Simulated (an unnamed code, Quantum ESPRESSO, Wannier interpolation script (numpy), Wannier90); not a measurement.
# Do two codes agree on the Hall response of 2H MnSe2 monolayer?, part 3 of 3

Aim: run one cell of 2H MnSe2 monolayer through two programs and see how far the Hall conductivities agree.

unnamed code, and Quantum ESPRESSO with Wannier90; PBE, plane waves, spinors with spin–orbit coupling; Wannier interpolation.

So far. Step 7 (Berry-phase sums): On the meshes from coarse to fine the spin Hall component z:xy at 100 K reads 0.000, 0.003 and 0.003 (hbar/e) e²/h. The value is small. Step 8 (Self-consistent run, Quantum ESPRESSO): The run ends ferromagnetic, in the typed pattern.

**12. Berry-phase sums**

Level of this step: Wannier interpolation of PBE plane-wave DFT on spinors with spin-orbit coupling, PseudoDojo norm-conserving fully relativistic potentials; rigid bands, intrinsic parts; majority spin along the axis (Wannier interpolation script (numpy)).

The same sums are made on Wannier90's model.

A script takes Wannier90's subspace and gauge as they are, with no iterations of its own, and reads the exact spin matrices. Pairs of states closer than 0.02 eV are damped in the spin and orbital sums (the key broadening serves the optics alone). Meshes are rounded to multiples of the Wannier mesh, and the results are averaged over the point group, which imposes its zeros and equalities. The cell holds 16.4 Å along the normal, vacuum included. Logs give S/cm of that cell; tables and results give the sheet's conductance, and components with a current or field along the normal have no meaning. The axis is that of the majority spin, which the programs print as a positive magnetization.

Input file berry.in:

```
seed = w
model = wannier90
reduce_mesh = true
fermi_energy = 1.15493
temperature = 100
threads = 4
electrons = 19
moments = -0.000 -0.000 2.468  0.000 -0.000 -0.137  -0.000 0.000 -0.137
meshes = 55 55 1  120 120 1  180 180 1
outer_window = -13.94 21.83
frozen_window = -13.94 4.15
broadening = 0.2
plane = -0.5 -0.5 -0.0  1 0 0  0 1 0
plane_points = 61
node_window = 0.2
node_mesh = 14
```

Command:

```
python berry.py berry.in
```

Output:

```text
Wannier interpolation of Berry-phase quantities

 bands 94, functions 28, k-points 25 (5 5 1), neighbours 8
 states in the outer window: 76 to 93; frozen: 26 to 26
 subspace: Omega_I = 28.6584 A^2 [...]; least singular value of the projections 3.87e-01; [...]; share on the trial orbitals 0.9658
 total spread 39.0397 A^2
   n      centre (A)                     spread (A^2)
   1   -0.0002    0.0001    8.1750     2.1358
   2   -0.0002    0.0001    8.1750     2.2730
   3    0.0000    0.0000    8.1750     0.6642
   4    0.0000    0.0000    8.1750     0.9362
   5    0.0000   -0.0046    8.1750     0.6403
   6    0.0000   -0.0080    8.1750     0.7721
[...]
sums are averaged over 12 operations of the point group (6 with time reversal)
 Fermi level of the model for 19 electrons at 100 K: 1.1443 eV (-11 meV from the typed one)
 model ready after 1 s

 anomalous Hall conductivity at the Fermi level (S/cm)
   mesh            T = 0: yz          zx          xy    |  T: yz          zx          xy       seconds   points summed
   55   55    1          0.0         0.0       -35.2  |         0.0         0.0       -34.7       1.0      3025
  120  120    1          0.0         0.0       -35.0  |         0.0         0.0       -34.2       0.9      2725
  180  180    1          0.0         0.0       -34.4  |         0.0         0.0       -34.1       1.9      5875
 mesh 55 55 1: spin Hall z:xy x:yz y:zx       0.4       0.9       0.3; orbital     307.7    -188.1      23.3; Nernst   0.000   0.000   0.042
 mesh 120 120 1: spin Hall z:xy x:yz y:zx       0.2       0.8       0.4; orbital     306.8    -187.4      23.7; Nernst   0.000   0.000   0.043
 mesh 180 180 1: spin Hall z:xy x:yz y:zx       0.2       0.7       0.4; orbital     307.1    -187.1      23.6; Nernst   0.000   0.000   0.038
 largest part removed by the averaging on the shifted mesh 55 55 1 (noise of model and mesh): ahc 0, shc 0, ohc 0

 at the Fermi level, T = 100 K: states below 18.999, density of states 2.688 /eV a cell
 anomalous Nernst conductivity yz zx xy (A/(m K)):     0.000     0.000     0.038
 plasma energies xx yy zz (eV):    2.242    2.242    0.000
 spin moment of the model (muB):    0.000    0.000    2.251
 orbital moment about the atoms (muB):   0.0000   0.0000   0.0907
 spin Hall conductivity ((hbar/e) S/cm); rows current, columns field
   x         0.0        0.0        0.0
             0.0        0.0        0.7
             0.0       -0.4        0.0
   y         0.0        0.0       -0.7
             0.0        0.0        0.0
             0.4        0.0        0.0
   z         0.0        0.2        0.0
            -0.2        0.0        0.0
             0.0        0.0        0.0
 orbital (atom-centred) Hall conductivity ((hbar/e) S/cm); rows current, columns field
   x         0.0        0.0        0.0
             0.0        0.0     -187.1
             0.0      -23.6        0.0
   y         0.0        0.0      187.1
             0.0        0.0        0.0
            23.6        0.0        0.0
   z         0.0      307.1        0.0
          -307.1        0.0        0.0
             0.0        0.0        0.0
[...]
curvature map on 61 x 61 points: largest |Omega| x y z (A^2)        0.0        0.0        6.6

 touching points of neighbouring bands within 0.2 eV: 14 found (0 s; the search isn't exhaustive)
    k (fractional)              lower band  E-EF (eV)  Chern number
   0.3013  -0.0536   0.0000       19      -0.011 line or unresolved
  -0.0535   0.3013   0.0000       19      -0.011 line or unresolved
  -0.2777   0.1544   0.0000       19       0.114 line or unresolved
   0.1544  -0.2777   0.0000       19       0.113 line or unresolved
  -0.1339  -0.1352   0.0000       20       0.174 line or unresolved
  -0.1124   0.2707   0.0000       20       0.169 line or unresolved
   0.2708  -0.1115   0.0000       20       0.169 line or unresolved
   0.1514  -0.2703   0.0000       20       0.179 line or unresolved
  -0.2703   0.1515   0.0000       20       0.179 line or unresolved
   0.0627   0.2414   0.0000       19      -0.025 line or unresolved
   0.2414   0.0627   0.0000       19      -0.025 line or unresolved
  -0.2745   0.3094   0.0000       19      -0.072 line or unresolved
   0.3094  -0.2744   0.0000       19      -0.072 line or unresolved
   0.1354   0.1351   0.0000       20       0.173 line or unresolved

 done after 7 s
```

Run time: 7.1 s. Hardware: 4 threads of Arm Neoverse V2, shared host; peak memory 0.19 GiB; 19 s of CPU time.

The model follows the run's bands within 1.5 eV of the Fermi energy to 18 meV r.m.s. and 62 meV at worst, inside the 50 and 400 meV that were set as limits.

On the meshes from coarse to fine the Hall conductance at 100 K reads -0.147, -0.144 and -0.144 e²/h. The last step changes it by under 1 %, so at the Fermi energy the sum has settled for this model.

On the meshes from coarse to fine the spin Hall component z:xy at 100 K reads 0.002, 0.001 and 0.001 (hbar/e) e²/h. The value is small.

**13. The two chains compared**

Potentials: norm-conserving in the unnamed code, norm-conserving in Quantum ESPRESSO (the same PseudoDojo files). Cutoffs 1040 and 1115.7 eV, self-consistent meshes 7×7×1 and 7×7×1, smearing 0.05 and 0.05 eV.

```
                                              quantity  unnamed  Quantum ESPRESSO
                          Hall conductivity, xy (e²/h)   -0.149            -0.144
                        Nernst conductivity, xy (nA/K)    0.043             0.062
                spin Hall conductivity ((hbar/e) e²/h)    0.003             0.001
miss along the path near the Fermi energy, r.m.s. (eV)  0.01588            0.0177
```

The runs together. Table of anomalous Hall conductivity by shift of the Fermi energy, zero at the neutral filling:

```csv
shift of the Fermi energy (eV),unnamed code (e²/h),Quantum ESPRESSO (e²/h)
-1.50,-0.206,-0.109
-1.40,0.428,0.161
-1.30,1.19,0.781
-1.20,0.146,0.272
-1.10,-0.012,0.004
-1.00,0.012,0.028
-0.90,0.038,0.05
-0.80,0.029,0.045
-0.65,-0.1,-0.096
-0.55,0.003,-0.005
-0.45,0.02,0.018
-0.35,0.004,0.004
-0.25,-0.03,-0.017
-0.15,-0.075,-0.073
-0.05,-0.114,-0.115
0.00,-0.149,-0.144
0.05,-0.167,-0.171
0.15,-0.701,-0.755
0.25,0.119,0.043
0.35,0.043,-0.133
0.45,-0.291,-0.3
0.55,-0.306,-0.328
0.65,-0.373,-0.398
0.80,-0.484,-0.512
0.90,-0.579,-0.602
1.00,-0.695,-0.712
1.10,-0.845,-0.846
1.20,-0.868,-0.863
1.30,0.228,0.201
1.40,-1.26,-1.05
1.50,0.634,0.246
```

**14. By hand**

The log gives -34.1 S/cm for a cell 16.35 Å high. A sheet's conductance is that value times the height: -34.1 S/cm × 16.35×10⁻⁸ cm = -0.558×10⁻⁵ S. One quantum is e²/h = 3.874×10⁻⁵ S, so the sheet carries -0.144 e²/h, whatever the vacuum.

**15. Summary of results**

| Item | Value |
| --- | --- |
| Hall conductivity, xy, the unnamed code | -0.149 e²/h |
| Hall conductivity, xy, Quantum ESPRESSO | -0.144 e²/h |
| spin Hall conductivity, the unnamed code | 0.003 (hbar/e) e²/h |
| spin Hall conductivity, Quantum ESPRESSO | 0.001 (hbar/e) e²/h |

What this shows: The Hall conductivities, -0.149 and -0.144, differ by 3.4 % of the larger, which lies inside the last mesh step of the sums (0.0055), so no difference between the programs is shown. At the Fermi energy the spin Hall values are small in both programs, 0.003 and 0.001. In doubt for the unnamed code: the spin Hall value (on the coarsest mesh the averaging over the point group removed a part that isn't small against it). A shift of the Fermi energy by ±0.1 eV moves the largest component of the unnamed-code model between -0.265 and -0.09 e²/h, so doping, disorder or another functional can change it much. Over the scan the two curves (xy) lie furthest apart at a shift of -1.30 eV (1.19 against 0.781), which is 28 % of the larger curve's peak; it is a single point of the scan and may be an artefact of the mesh. Both models are summed by one script on like meshes, so this tests the states and the Wannier functions, not the sum. The spin operators differ too: projected for the unnamed code, exact for Quantum ESPRESSO. From the self-consistent run with spin–orbit coupling to the sums, without any relaxation, topology or separate path step: 12 core-minutes on shared hosts (the first). The self-consistent runs give net moments of 2.22 and 2.22 μB a cell. In the results only the spin Hall component with the spin along the moments is given; where spin–orbit splittings are small, it also hangs on the damping of close pairs (0.02 eV here). Only the intrinsic part is computed; wherever there are carriers, scattering adds side-jump and skew parts of either sign. The typed magnetic state was kept; it was not shown to be the lowest, and a real sample may order otherwise.

[Logs and program files are shortened in this print: banners, set-up blocks, solver, clock and traceback lines can be left out without a mark of their own.]

[Logs are printed without paths, hosts, clocks, repeated set-up lines and the standing remarks that a program may print on its own settings, such as how far it seeks lower states.]

[Hosts, paths, dates, database ids (printed as entryN), source tags and the programs' standing remarks are cut or masked in the printed files.]

[Where a cell is said to come from a database of computed structures, the database is the Materials Project.]

[Lattice constants of own cells that a recipe calls measured were typed without a cited source.]

[This study's Quantum ESPRESSO runs used version 7.5.]
